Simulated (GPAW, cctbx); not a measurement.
# Bonding in Sb2Au as X-rays see it

Question: by how much does bonding change the X-ray structure factors of Sb2Au, how firmly does DFT give the change, and what does a routine refinement make of it?

The structure was built from the fluorite structure type, with a starting volume within about 10 % of a database entry's, and then relaxed; it need not be the stable form. All numbers below are calculated.

**1. Find the equilibrium geometry**

The density hangs on the geometry, so cell and atoms are relaxed first, with the symmetry held. The cutoff is set higher than for the density because stress converges slowly with plane waves.

Settings: GPAW 26.7.0, PBE, 570 eV, 5×5×5 k-points, Fermi–Dirac width 0.1 eV, BFGS to 0.03 eV/Å.

```text
cell
1.0
     0.000000000    3.260565937    3.260565937
     3.260565937    0.000000000    3.260565937
     3.260565937    3.260565937    0.000000000
Au Sb
1 2
Direct
0.000000000 0.000000000 0.000000000
0.250000000 0.250000000 0.250000000
0.750000000 0.750000000 0.750000000
```

```console
$ OMP_NUM_THREADS=1 gpaw python run.py > gpaw.log
```

```text
BFGS:    0      -11.228405        2.530154
BFGS:    1      -11.467681        1.872842
BFGS:    2      -11.796368        0.307948
BFGS:    3      -11.807781        0.050435
BFGS:    4      -11.808228        0.001292
cell  4.8692 4.8692 4.8692  60.00 60.00 60.00
volume 81.632 A^3, largest force 0.000 eV/A, largest stress 0.01 GPa
```

The cell moved far, while the k-mesh and basis were chosen for the start, so the final shape may be somewhat biased.

After 4 steps the volume has changed by +17.7 % and the energy by -0.580 eV; the largest stress left is 0.01 GPa. It took 1.8 min on 1 core of Intel(R) Xeon(R) Processor @ 2.80GHz (Skylake/Cascade Lake) (shared host), peak memory 0.22 GiB.

Relaxed structure: Fm-3m (no. 225), a = 6.8861 Å, b = 6.8861 Å, c = 6.8861 Å, α = 90.00°, β = 90.00°, γ = 90.00°.

| atom | mult. | x | y | z |
| --- | --- | --- | --- | --- |
| Au1 | 4 | 0 | 0 | 0 |
| Sb1 | 8 | 1/4 | 3/4 | 3/4 |

**2. Density and charge transfer**

X-rays see the whole electron density, so the PAW density is rebuilt with its core regions. Subtracting spherical free atoms from the same code cancels the cores and leaves the deformation density Δρ, the part due to bonding.

Settings: PBE, 450 eV, 6×6×6 k-points, Fermi–Dirac width 0.1 eV; primitive cell of 3 atoms.

```console
$ OMP_NUM_THREADS=1 gpaw python run.py > gpaw.log
```

```text
|iter:   1|       0s |  -12.376266 | +0.47 |       |
|iter:   2|       2s |  -12.160122 | -1.75 | -1.34 |
|iter:   3|       3s |  -11.742619 | -1.60 | -1.40 |
...
|iter:   7|      10s |  -11.720280c| -5.59 | -3.47 |
|iter:   8|      12s |  -11.720282c| -6.78 | -4.28c|
|iter:   9|      13s |  -11.720281c| -7.65c| -4.84c|
```

```text
grid (48, 48, 48)  electrons 181.000  moved by bonding 0.590 e
deformation density beyond 0.5 A of the nuclei: max 0.042, min -0.148 e/A^3
atom        x       y       z   Voronoi charge  moment
Au1    0.0000  0.0000  0.0000     -0.053       0.00
Sb2    0.2500  0.2500  0.2500      0.026       0.00
Sb3    0.7500  0.7500  0.7500      0.026       0.00
mean inner potential of superposed free atoms 19.109 V
total magnetic moment 0.000 muB
```

Deformation density in a plane through the shortest contact of the Au atom at the origin, in 0.01 e/Å³ (clipped at ±99); x from -1.6 to 4.6 Å, y from 2.4 down to -2.4 Å:

```text
  0  -1   0   0  -2  -1  -1   0   0   0   0  -1  -1  -2  -2  -1
 -2  -1   0   0   0   0   0   0   0  -1  -1  -1   0   0  -1  -1
  0   1   3   4   3   2   1   0   0  -1  -1  -1   0   1   0  -1
  2   3   4   3   2   1   1   1   0  -1  -2  -2  -1   0   1   0
  2   3   0  -5  -7  -3   1   2   1  -1  -2   0  -1  -1  -1   0
  3   3  -5 -12   .  -8  -3   3   3  -1   0   .  -1  -1  -2  -1
  4   2  -9   .   .  -8  -6   4   3   0   1   .   .   0  -3  -2
  3   3  -5  -5   . -13  -3   3   3  -1   0   .  -1  -1  -2  -1
  2   2   0  -4  -8  -4   2   3   2   0  -2  -1   0   0   0   0
  0   1   1   1   2   4   3   2   1   0   0   1   3   3   2   1
  0   0   1   2   3   4   2   1   0   1   2   3   4   3   2   1
  0   0   0   0   0   0   0  -1  -1   1   3   3  -1  -7  -6  -2
  0   0  -1  -2  -2   0   2  -1  -1   1   4   1  -9  -8  -1  -8
```

Atoms in or within 0.15 Å of the plane: Au (0.0, 0.0), Sb (3.0, 0.0) Å. Dots mark points within about 0.45 Å of a nucleus; large values next to them are atomic features.

Au gains most (-0.05 e) and Sb loses most (+0.03 e), as electronegativity suggests. Such charges fall far short of formal ones, since overlapping free atoms already put density on their neighbours. Along the shortest contact from the Au atom at the map's origin, Au–Sb at 2.98 Å, Δρ is +0.04 e/Å³ at the midpoint: little piles up between the atoms. Point values carry grid noise of about 0.01 e/Å³. The run needed 9 iterations, 21 s.

**3. Structure factors**

The Fourier components of Δρ, added to those of the free atoms, give the static X-ray structure factors; the Mott–Bethe relation turns them into the Fourier components V of the potential that fast electrons feel.

```text
static structure factors of the conventional cell: F in electrons, V (Mott-Bethe) in volts
   h  k  l      d  |F| table  |F| free   |F| DFT   change   |V| free  |V| DFT  change %
   1  1  1  3.9757   293.180   292.920   292.842   -0.079     5.121    5.138      0.3
   0  2  0  3.4431    67.849    68.231    68.677    0.446     3.955    3.881     -1.9
   0  2  2  2.4346   592.371   592.299   591.273   -1.026    10.958   11.043      0.8
   1  3  1  2.0762   255.803   255.618   254.686   -0.932     3.654    3.710      1.5
   2  2  2  1.9878    51.684    51.880    52.335    0.455     2.225    2.200     -1.1
   0  4  0  1.7215   528.112   527.762   527.548   -0.214     8.164    8.173      0.1
   1  3  3  1.5798   232.866   232.591   232.692    0.101     2.922    2.919     -0.1
   0  4  2  1.5398    43.354    43.481    43.661    0.180     1.615    1.609     -0.4
   2  4  2  1.4056   483.942   483.545   483.746    0.201     6.669    6.663     -0.1
   3  3  3  1.3252   216.188   216.011   216.115    0.103     2.465    2.462     -0.1
   1  5  1  1.3252   216.188   216.011   216.137    0.126     2.465    2.462     -0.1
   0  4  4  1.2173   449.995   449.814   450.064    0.251     5.703    5.698     -0.1
   1  5  3  1.1640   203.167   203.142   203.341    0.199     2.146    2.143     -0.2
   2  4  4  1.1477    32.193    32.164    32.040   -0.124     1.106    1.109      0.2
```

The largest X-ray change is -1.03 e on 022, 0.2 % of |F|. For electrons V goes as (Z − F)/g², so a change of F counts against Z − F, which is small at low angle and wherever the atoms' terms cancel: |V| of 020 moves by -1.9 % (3.96 to 3.88 V) against +0.7 % in |F|. The tabulated Hartree–Fock atoms differ from the free DFT atoms by up to 0.40 e, so the choice of reference atom matters too.

**4. Which functional?**

The same geometry is run with other functionals, to see whether the bonding signal is larger than the spread between approximations. Free atoms are LDA for LDA and PBE otherwise; meta-GGAs and hybrids keep PBE cores. Any other changed setting is in the row's label.

| run | ΔF 022 (e) | ΔF 131 (e) | ΔF 222 (e) | q(Au) (e) | moved (e) | time |
| --- | --- | --- | --- | --- | --- | --- |
| PBE | -1.026 | -0.932 | +0.455 | -0.053 | 0.590 | 21 s |
| LDA | -1.023 | -0.939 | +0.468 | -0.061 | 0.583 | 27 s |
| r2SCAN | -0.953 | -0.863 | +0.304 | -0.054 | 0.584 | 86 s |

At the base's settings ΔF(022) spans -1.026 to -0.953 e, a spread of 7 % of the PBE value; over the three listed reflections the spread is at most 36 %, so the sign holds and the size hangs on the functional. Times are from shared hosts.

**5. What a spherical-atom refinement makes of it**

Routine crystallography fits spherical atoms. To see the bias, intensities are simulated from tabulated atoms plus the DFT change ΔF, so that bonding alone can misfit (5328 reflections of the full sphere, merged to the counts below, to 0.4 Å, 0.5 % proportional noise plus counting noise, assumed isotropic U as listed, Δρ smeared by the mean U) and refined with cctbx over different ranges.

| range | data | R1 | GooF | U Au1 (true 0.0049) | U Sb1 (true 0.0058) | largest shift (Å) | Δρ max, min (e/Å³) |
| --- | --- | --- | --- | --- | --- | --- | --- |
| all data | 175 | 0.0021 | 1.05 | 0.0049 | 0.0058 | 0.0000 | 0.37, -0.27 |
| low resolution, d > 0.84 | 27 | 0.0013 | 1.01 | 0.0049 | 0.0058 | 0.0000 | 0.11, -0.06 |
| high order, d < 0.75 | 137 | 0.0025 | 1.07 | 0.0049 | 0.0058 | 0.0000 | 0.35, -0.29 |
| occupancies free, d > 0.7 | 41 | 0.0014 | 0.99 | 0.0049 | 0.0059 | 0.0000 | 0.10, -0.08 |

With all data GooF is 1.05, so at this noise the bonding hardly shows; the top residual peak lies 1.30 Å from Au and 2.47 Å from Sb. No U is off by more than 3 s.u. at low resolution. Symmetry fixes every coordinate, so the shifts are zero by construction. With Au1 held at 1 and the scale free, the other occupancies refine to Sb1 1.001(0.001), within three s.u. of full.

**6. Answer**

Bonding moves 0.59 e in the primitive cell of Sb2Au and changes the structure factors of the conventional cell in the table above by at most 1.03 e (022, 0.2 %), and among reflections above 2 % of the strongest by up to 0.9 % (222). The shortest bond, Au–Sb, has Δρ = +0.04 e/Å³ at its midpoint. At the base's settings ΔF(022) spans -1.026 to -0.953 e, a spread of 7 % of the PBE value; over the three listed reflections the spread is at most 36 %, so the sign holds and the size hangs on the functional. With all data GooF is 1.05, so at this noise the bonding hardly shows. Limits: static density, frozen cores, no spin–orbit coupling.

[Outputs are excerpts: Python notices, other lines and further rows are left out; steps that failed or that the build refused (PBEsol, TPSS) are not shown.]

[Logs are printed without paths, hosts, clocks, repeated set-up lines and the standing remarks that a program may print on its own settings, such as how far it seeks lower states.]
